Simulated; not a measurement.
# Hybrid functionals on random alloy of the polar orthorhombic (Pca2_1) HfO2-TiO2 line, x = 0.3125 (96 atoms), part 3 of 3

Aim: see how levels and forces of random alloy of the polar orthorhombic (Pca2_1) HfO2-TiO2 line, x = 0.3125 (96 atoms) change from semilocal to hybrid functionals, and at what cost.

Kohn-Sham DFT, PBE, PAW (set soft_2), plane waves.

The cell: 22 Hf, 64 O and 10 Ti. The host structure and its lattice constant were typed by rule, without a check against the phase diagram. The Brillouin zone is sampled at Γ only, in a cell whose shortest periodic width is 10 Å. Spin–orbit coupling is left out.

So far. Step 5 (Functional LDA): Forces differ from the reference by 71 meV/Å r.m.s., 9.6 % of their size; the pressure by -14 GPa and the gap by -0.069 eV. Step 6 (Functional PBEsol): Forces differ from the reference by 39 meV/Å r.m.s., 5.2 % of their size; the pressure by -7.8 GPa and the gap by -0.019 eV.

## Step 7: Other settings

Changed here: hamiltonian.hubbard.double_counting = "fll" and hamiltonian.hubbard.sites = [{"species": "Ti", "l": "d", "u_eff": 1.0}].

This step: Kohn-Sham DFT, PBE+U, PAW (set soft_2), plane waves.

input.yaml

```yaml
crystal:
  lattice:
    - [10.37505, 0.0, 0.0]
    - [0.0, 9.94194, 0.0]
    - [0.0, 0.0, 10.001]
  atoms:
    [... the 96 atom lines of step 2 ...]
kpoints:
  mp_grid: { grid: [1, 1, 1] }
hamiltonian:
  xc: pbe
  hubbard: { sites: [{ species: Ti, l: d, u_eff: 1.0 }], double_counting: fll }
scf:
  occupations: { method: gaussian, width: 0.025 }
output:
  forces: true
  stress: true
  populations: intrinsic
  dos:
    method: { smearing: { sigma: 0.1 } }
    de: 0.1
    projected: { site_lists: { Hf: [Hf], O: [O], Ti: [Ti] } }
  eigenvalues: true
```

On the command line:

```console
dft run input.yaml --threads 4 --pin off --max-ram 8192MiB --backend cpu --events-out ev --progress --plain --runs-dir out
```

Numbers of over 12 decimals in the logs are rounded to 6 here.

What it wrote:

```text
Hf: projections on atomic orbitals take those of the free atom [Kr 4d10] 4f14 5s2 5p6 5d2 6s2, of charge +0.00 (hamiltonian.pseudopotentials.projection_atoms); the dataset's partial waves leave at most 4.9e-5 of an orbital's norm unspanned inside its sphere
O: projections on atomic orbitals take those of the free atom [He] 2s2 2p4, of charge +0.00 (hamiltonian.pseudopotentials.projection_atoms); the dataset's partial waves leave at most 1.9e-8 of an orbital's norm unspanned inside its sphere
Ti: projections on atomic orbitals take those of the free atom [Ne] 3s2 3p6 3d2 4s2, of charge +0.00 (hamiltonian.pseudopotentials.projection_atoms); the dataset's partial waves leave at most 4.1e-7 of an orbital's norm unspanned inside its sphere
[...]
Crystal: 96 atoms, lattice volume = 1031.584 Å³
Basis set: ecut = 420 eV, 20159 PW (Γ), exchange–correlation on 144×144×144 points (8 copies of the dense FFT grid, shifted against one another)
Bands: 646, of which v1, the nominal top of the filled ones, is band 538 counted from 1 (537 counted from 0)
Symmetry: 1 space group operations
[...]
k-points: 1
[...]
SCF iter   1: F=—  HF=-407363.419157 eV  |F-HF|=—  |Δ(HF+E_count)|=         —  Δρ=9.71e-2  dr2=1.57e2  ethr=3.10e-3  ⟨swp⟩=5.0  Hψ=1922  notcnv=0  defer=23
[...]
SCF iter  15: F=—  HF=-407324.198283 eV  |F-HF|=—  |Δ(HF+E_count)|=   2.35e-8  Δρ=3.56e-6  dr2=1.37e-7  ethr=5.49e-11  ⟨swp⟩=2.0  Hψ=1082  notcnv=0  defer=98
SCF iter  16: F=-407324.198283 eV  HF=-407324.198283 eV  |F-HF|=4.66e-9  |Δ(HF+E_count)|=   3.50e-8  Δρ=1.36e-6  dr2=1.84e-8  ethr=9.29e-12  ⟨swp⟩=12.0  Hψ=3011  notcnv=0
SCF 1 converged in 16 iterations: F = -407324.198283 eV  dr2 = 1.84e-8
[...]
SCF converged after 16 iterations
Free energy (F): -407324.198283 eV
[...]
Internal energy: -407324.198283 eV  (E = F + TS)
E sigma→0 (E₀):  -407324.198283 eV
Fermi energy:    14.734291 eV
[...]
Σ components = -407324.198283   (vs F -407324.198283, Δ=0.00e0)
--- Forces (eV/Å), atoms counted from 1 ---
  atom   1  Hf    -0.96308365     0.54799400    -0.12084382
  atom   2  Hf     0.39807142    -1.07112971     1.78754445
  atom   3  Hf    -0.60672431     0.31044648    -1.35243408
  atom   4  Hf     0.26917235    -0.17825651     1.63103273
[...]
atom  96  O      0.49489214    -0.35349568    -1.37846203
  max |Σ_I F_I| component: 5.98e-5 eV/Å
--- Stress (GPa, compression-positive) ---
        5.208895       0.079716       0.115465
        0.079716       4.371298       0.245202
        0.115465       0.245202       5.409290
  P = ⅓ Tr σ = 4.9965 GPa (49.965 kbar)
--- Band table (eV) ---
[...]
Occupation matrices written to <dir>
--- intrinsic populations: 96 sites ---
  site symbol       q [e]
     0     Hf     24.6075
     1     Hf     24.6155
     2     Hf     24.6090
[...]
95      O      6.7211
  spilling = -0.000000 (of n_electrons = 1076.000000)
```

It took 18 s on 4 threads of AMD EPYC 9B45 (Zen 5), shared host; peak memory 2.1 GiB.

Forces differ from the reference by 16 meV/Å r.m.s., 2.1 % of their size; the pressure by +0.21 GPa and the gap by +0.10 eV.

## Step 8: The ladder side by side

Each row is set against the plane-wave reference (Kohn-Sham DFT, PBE, PAW (set soft_2), plane waves; r.m.s. force component 0.745 eV/Å). Times are for 4 threads of AMD EPYC 9B45 (Zen 5), shared host. The reference's time includes grids, which some other runs skip.

| run | Δ force, r.m.s. (meV/Å) | share of r.m.s. force (%) | Δ pressure (GPa) | Δ gap (eV) | cycles | time | host memory (GiB) |
| --- | --- | --- | --- | --- | --- | --- | --- |
| reference | - | - | - | - | 11 | 14 s | 2.0 |
| functional HSE06 | 92.4 | 12.4 | -6.84 | 1.51 | 28 | 4 min | 5.0 |
| functional r2SCAN (500 eV) | 33.7 | 4.52 | -5.81 | 0.314 | 12 | 26 s | 3.6 |
| functional LDA | 71.5 | 9.59 | -14.3 | -0.0686 | 12 | 13 s | 1.9 |
| functional PBEsol | 39.0 | 5.23 | -7.81 | -0.0189 | 12 | 13 s | 2.0 |
| hamiltonian.hubbard.double_counting = "fll" and hamiltonian.hubbard.sites = [{"species": "Ti", "l": "d", "u_eff": 1.0}] | 15.9 | 2.14 | 0.206 | 0.101 | 16 | 18 s | 2.1 |

## Step 9: The reference in detail

The comparisons rest on this run, so its electronic structure is set out here.

Neighbours are counted within 2.82 Å (O-Hf), 2.68 Å (O-Ti).

Length of the force by element and coordination:

| element | coordination | atoms | mean length of the force (eV/Å) | spread | least | most |
| --- | --- | --- | --- | --- | --- | --- |
| Hf | all | 22 | 1.20 | 0.573 | 0.505 | 2.12 |
| O | all | 64 | 1.19 | 0.582 | 0.138 | 2.45 |
| O | 3 | 32 | 1.28 | 0.663 | 0.220 | 2.45 |
| O | 4 | 32 | 1.10 | 0.471 | 0.138 | 2.37 |
| Ti | all | 10 | 0.894 | 0.255 | 0.422 | 1.34 |

Löwdin charges by element and coordination (they lack the spilled electrons, 0.030 e an atom on average):

| element | coordination | atoms | mean charge (e) | spread | least | most |
| --- | --- | --- | --- | --- | --- | --- |
| Hf | all | 22 | 1.40 | 0.0077 | 1.39 | 1.41 |
| O | all | 64 | -0.658 | 0.0087 | -0.674 | -0.641 |
| O | 3 | 32 | -0.655 | 0.0091 | -0.674 | -0.641 |
| O | 4 | 32 | -0.661 | 0.0072 | -0.674 | -0.642 |
| Ti | all | 10 | 1.43 | 0.0052 | 1.42 | 1.43 |

Density of states as counts of states in windows of 1 eV (from the Fermi level), total and the larger projections:

| from (eV) | to (eV) | total | O p | Hf d | Ti d | Hf f |
| --- | --- | --- | --- | --- | --- | --- |
| -14 | -12 | 0.0 | 0.0 | 0.0 | 0.0 | 0.0 |
| -12 | -11 | 257.0 | 1.1 | 0.1 | 0.0 | 255.4 |
| -11 | -10 | 51.0 | 0.2 | 0.0 | 0.0 | 50.6 |
| -10 | -7 | 0.0 | 0.0 | 0.0 | 0.0 | 0.0 |
| -7 | -6 | 22.3 | 15.7 | 4.1 | 0.8 | 0.1 |
| -6 | -5 | 77.2 | 55.0 | 13.8 | 5.0 | 0.2 |
| -5 | -4 | 64.4 | 48.8 | 7.0 | 4.3 | 0.3 |
| -4 | -3 | 77.1 | 64.0 | 5.5 | 4.0 | 0.3 |
| -3 | -2 | 78.3 | 67.3 | 4.8 | 3.8 | 0.3 |
| -2 | -1 | 63.7 | 58.4 | 2.0 | 1.9 | 0.2 |
| -1 | 0 | 1.1 | 1.0 | 0.0 | 0.0 | 0.0 |
| 0 | 1 | 0.5 | 0.0 | 0.0 | 0.4 | 0.0 |
| 1 | 2 | 43.1 | 5.0 | 1.3 | 35.7 | 0.0 |
| 2 | 3 | 33.3 | 5.6 | 2.5 | 23.0 | 0.0 |
| 3 | 4 | 31.3 | 5.8 | 9.4 | 14.2 | 0.0 |
| 4 | 5 | 46.4 | 6.8 | 34.9 | 2.2 | 0.0 |

The curve was stored every 0.100 eV, coarse against its broadening of 0.08 eV, so these counts are rough.

Between -26 and -14 eV lie 128 more states.

The stored curve holds about 820 of the 1076 electrons; the rest, give or take the few that broadening carries across the Fermi level, lie in deeper levels below its range.

The levels nearest the highest filled one (over half full), pooled over k-points and spins:

| level less the highest filled one (eV) | occupation |
| --- | --- |
| -0.298 | 2 |
| -0.209 | 2 |
| -0.185 | 2 |
| -0.109 | 2 |
| -0.0936 | 2 |
| 0 | 2 |
| 2.05 | 0 |
| 2.11 | 0 |
| 2.19 | 0 |
| 2.23 | 0 |
| 2.24 | 0 |
| 2.29 | 0 |

Electrostatic potential energy in the ac plane at fractional y = 0.131, with atoms of Hf and Ti within 0.2 Å of it. With pseudopotentials it is smooth inside the atoms' cores, unlike the true potential.

Ten even steps from '0' (-26 eV) to '9' (19 eV), each cell a mean:
```
99998644689999999987545789999
99986200268999999974000378999
99985100058999999872010168999
99986200268999999973000278999
99998644689999999986323689999
88999888899999889998777899999
45789999999987556899999999986
01379999999973102689999999851
00269999999861000489999999730
00379999999962001589999999851
34789999999986435799999999975
88899888999998888999888999998
99998655689999999987545689999
99986200258999999984100278999
99984001047999999972010158999
99985000048999999973000168999
99987422478999999986423589999
88888777789998888998777899998
44688989999986445789999999875
00268999999862001479999999851
10058999999851010379999999730
00158999999862000479999999740
22578999999985324689999999874
77889888999998777898888999988
```
Columns run along a (10.4 Å; values clipped at the 3rd and 97th percentile), rows up along c (10.0 Å). Atoms in or near the plane, at fractional coordinates: Hf at (0.02, 0.13), Hf at (0.23, 0.38), Ti at (0.01, 0.63), Ti at (0.23, 0.88), Hf at (0.52, 0.13), Hf at (0.74, 0.38), Ti at (0.51, 0.63), Hf at (0.73, 0.88).

Valence density in the ac plane at fractional y = 0.131, with atoms of Hf and Ti within 0.2 Å of it. It is the smooth field of the valence electrons, not physical close to the nuclei.

Ten steps, logarithmic in the rise over the least value, from '_' (0 e/Å³) to '@' (29 e/Å³), each cell a mean:
```
__________..::::........______________..--==--::......____
________..==****==..________________..==##%%##==..________
________::++####**::________________..++%%@@@@**::________
____......==****++..____________......==##%%%%++..________
__..........----::......______........::==++==::......____
__......____________......____........__......__........__
::::..______________........::::....______________........
**++--..________________..--****==..__________________::++
####==..________________..++####**--__________________--**
****--......____________..==****++::......____________::++
--::..........__________....----::..........______......::
________........__......____________..................____
________..::----::....________________..--==--::....______
________::++####++::__________________--**%%##++..________
______..--##@@@@##--________________..++%%@@@@**::________
__......::**%%@@##--____________......==##@@%%++::________
__........--++++--......______..........==++==::....______
................____......__..........____....__........__
----::..____________......::--==--..______________......::
%%##++::________________::++##%%**--________________..--**
@@@@##--________________::**@@@@%%++..______________..==%%
@@%%**::....____________::++%%%%##==......__________..--##
++++--........______......::==++==::........______......--
....__........____........__....____........__..........__
```
Columns run along a (10.4 Å), rows up along c (10.0 Å). Atoms in or near the plane, at fractional coordinates: Hf at (0.02, 0.13), Hf at (0.23, 0.38), Ti at (0.01, 0.63), Ti at (0.23, 0.88), Hf at (0.52, 0.13), Hf at (0.74, 0.38), Ti at (0.51, 0.63), Hf at (0.73, 0.88).

Mean Löwdin charges: Hf +1.40, O -0.66, Ti +1.43 e. The largest share in the top eV of filled states is O p (93 % of the projected weight), and in the lowest eV of empty states Ti d (84 % of the projected weight).

## Step 10: Distances and neighbours

These statistics describe the geometry on which the runs were made.

Density 8.74 g/cm³, 10.75 Å³ an atom.

Pair distribution functions g(r), in bins of 0.2 Å:

| r (Å) | total | O-O | O-Hf | O-Ti | Hf-Hf | Hf-Ti | Ti-Ti |
| --- | --- | --- | --- | --- | --- | --- | --- |
| 1.90 | 0.28 | 0.00 | 0.30 | 1.32 | 0.00 | 0.00 | 0.00 |
| 2.10 | 3.19 | 0.00 | 7.41 | 6.68 | 0.00 | 0.00 | 0.00 |
| 2.30 | 0.97 | 0.00 | 2.27 | 2.04 | 0.00 | 0.00 | 0.00 |
| 2.50 | 1.00 | 2.25 | 0.00 | 0.00 | 0.00 | 0.00 | 0.00 |
| 2.70 | 1.61 | 3.63 | 0.00 | 0.00 | 0.00 | 0.00 | 0.00 |
| 2.90 | 0.53 | 1.19 | 0.00 | 0.00 | 0.00 | 0.00 | 0.00 |
| 3.10 | 0.60 | 0.70 | 0.65 | 0.66 | 0.00 | 0.00 | 0.00 |
| 3.30 | 0.52 | 0.58 | 0.00 | 0.00 | 2.70 | 1.97 | 2.16 |
| 3.50 | 1.60 | 1.49 | 1.02 | 1.04 | 4.23 | 4.34 | 4.74 |
| 3.70 | 0.81 | 0.40 | 0.49 | 0.47 | 3.49 | 4.02 | 4.22 |
| 3.90 | 1.24 | 1.19 | 1.19 | 1.19 | 1.71 | 1.64 | 1.11 |
| 4.10 | 1.53 | 1.09 | 2.33 | 2.42 | 0.00 | 0.00 | 0.00 |
| 4.30 | 0.90 | 0.20 | 1.85 | 1.74 | 0.00 | 0.00 | 0.00 |
| 4.50 | 0.66 | 0.63 | 0.84 | 0.89 | 0.00 | 0.00 | 0.00 |
| 4.70 | 0.91 | 1.15 | 0.91 | 0.88 | 0.00 | 0.00 | 0.00 |
| 4.90 | 0.69 | 0.72 | 0.50 | 0.51 | 1.24 | 1.44 | 1.32 |
| 5.10 | 1.17 | 1.56 | 0.72 | 0.71 | 1.25 | 1.73 | 0.61 |
| 5.30 | 1.04 | 1.36 | 0.91 | 0.90 | 0.31 | 0.34 | 0.00 |
| 5.50 | 0.87 | 0.60 | 1.36 | 1.38 | 0.00 | 0.00 | 0.00 |
| 5.70 | 1.53 | 1.99 | 1.46 | 1.47 | 0.00 | 0.00 | 0.00 |
| 5.90 | 0.52 | 0.79 | 0.07 | 0.02 | 1.44 | 1.21 | 0.92 |
| 6.10 | 1.11 | 0.97 | 0.71 | 0.73 | 3.12 | 3.23 | 3.78 |
| 6.30 | 1.12 | 0.84 | 1.11 | 1.10 | 2.21 | 2.62 | 1.68 |
| 6.50 | 1.02 | 0.74 | 1.33 | 1.35 | 0.84 | 0.79 | 1.17 |
| 6.70 | 0.72 | 0.31 | 1.20 | 1.25 | 0.38 | 0.34 | 0.19 |
| 6.90 | 0.81 | 0.79 | 1.06 | 0.98 | 0.00 | 0.00 | 0.00 |
| 7.10 | 1.36 | 1.72 | 0.82 | 0.75 | 2.08 | 2.37 | 1.78 |
| 7.30 | 1.02 | 1.00 | 1.07 | 1.08 | 0.84 | 0.85 | 0.79 |

Bonds by pair of elements; cutoffs follow the first minimum of g(r), held within bounds set by covalent radii, and pairs that aren't listed don't count as bonded:

| pair A-B | cutoff (Å) | bonds | mean length (Å) | spread (Å) | shortest (Å) | B about A | A about B |
| --- | --- | --- | --- | --- | --- | --- | --- |
| O-Hf | 2.82 | 154 | 2.12 | 0.08 | 1.95 | 2.41 | 7 |
| O-Ti | 2.68 | 70 | 2.12 | 0.085 | 1.95 | 1.09 | 7 |

How many atoms have how many bonded neighbours:

| element | mean | 3 | 4 | 7 |
| --- | --- | --- | --- | --- |
| Hf | 7 | 0 | 0 | 22 |
| O | 3.5 | 32 | 32 | 0 |
| Ti | 7 | 0 | 0 | 10 |

First main peaks of g(r), for some of the pairs, lie near 2.71 Å (O-O), 2.11 Å (O-Hf), 2.10 Å (O-Ti), 3.43 Å (Hf-Hf), 3.44 Å (Hf-Ti) and 3.45 Å (Ti-Ti). Counting bonds as in the table, all Hf atoms have 7, 50 % of O atoms have 3 and as many 4 and all Ti atoms have 7 bonded neighbours.

The surroundings of O59, picked at random, nearest first, numbered as they follow in the input and with coordinates relative to it.

| atom | x | y | z | distance (Å) | bonds | Löwdin charge (e) | Fx | Fy | Fz (eV/Å) |
| --- | --- | --- | --- | --- | --- | --- | --- | --- | --- |
| O59 | 0.00 | 0.00 | 0.00 | 0.00 | 4 | -0.66 | -0.58 | 0.86 | -1.05 |
| Hf49 | -1.01 | -1.34 | 1.23 | 2.08 | 7 | 1.39 | 0.04 | -0.42 | -0.28 |
| Ti14 | -1.32 | 0.99 | -1.29 | 2.10 | 7 | 1.43 | -0.44 | 0.38 | -0.50 |
| Hf64 | 1.25 | -1.32 | -1.26 | 2.22 | 7 | 1.39 | -0.13 | -0.44 | -0.43 |
| Hf51 | 1.57 | 0.95 | 1.25 | 2.22 | 7 | 1.39 | 0.29 | 1.05 | -1.78 |
| O58 | 0.26 | 0.06 | 2.47 | 2.48 | 4 | -0.65 | -0.85 | -0.69 | 0.86 |
| O53 | 0.69 | -2.35 | 0.46 | 2.49 | 3 | -0.66 | 0.27 | 0.25 | 0.26 |
| O70 | 0.22 | -0.02 | -2.49 | 2.50 | 4 | -0.66 | -0.90 | 0.44 | -0.43 |
| O9 | -2.58 | -0.37 | -0.03 | 2.60 | 4 | -0.67 | -0.66 | -0.34 | -1.09 |
| O57 | 2.64 | -0.39 | -0.04 | 2.67 | 4 | -0.67 | -0.13 | 0.11 | 0.47 |
| O77 | 0.68 | 2.62 | 0.46 | 2.74 | 3 | -0.67 | 0.32 | -0.23 | 0.27 |
| O7 | -1.90 | 2.01 | 0.44 | 2.81 | 3 | -0.66 | 0.14 | -1.22 | -0.88 |

The column of bonds counts only the pairs O-Hf within 2.82 Å, O-Ti within 2.68 Å; other neighbours, such as metal atoms beside each other in a compound, aren't counted, and periodic images can show an atom twice.

## Step 11: What came out

| Quantity | Value |
| --- | --- |
| free energy per atom | -4243.0471 eV/atom |
| density | 8.74 g/cm³ |
| pressure | 4.791 GPa |
| r.m.s. force component | 0.7451 eV/Å |
| gap (highest filled to lowest empty level) | 2.051 eV |
| wall time of the 6 DFT runs | 5.5 min |

In order of size, the gap is 1.98 eV (LDA), 2.03 eV (PBEsol), 2.05 eV (PBE), 2.36 eV (r2SCAN) and 3.56 eV (HSE06). Among the changes of functional, dispersion, potentials or spin set against this reference that can be judged, functional HSE06 moves the forces most, by 92 meV/Å r.m.s. (12 %). Left aside here: hamiltonian.hubbard.double_counting = "fll" and hamiltonian.hubbard.sites = [{"species": "Ti", "l": "d", "u_eff": 1.0}] (16 meV/Å). The gap changes by +1.51 eV with HSE06.

Filled and empty levels are parted by 2.05 eV at Γ alone; the mesh holds the band edges only if they fold onto it, so the gap at this level can be narrower or closed. Counting bonds as in the table, all Hf atoms have 7, 50 % of O atoms have 3 and as many 4 and all Ti atoms have 7 bonded neighbours.

Caveats: The geometry was built by rule, was displaced at random and isn't relaxed at this level: its force components are 0.75 eV/Å r.m.s. The pressure of 4.8 GPa belongs to a cell and atoms that aren't relaxed at this level.

[Logs are printed without paths, hosts, clocks, repeated set-up lines and the standing remarks that a program may print on its own settings, such as how far it seeks lower states.]

[Hosts, paths, dates, database ids (printed as entryN), source tags and the programs' standing remarks are cut or masked in the printed files.]
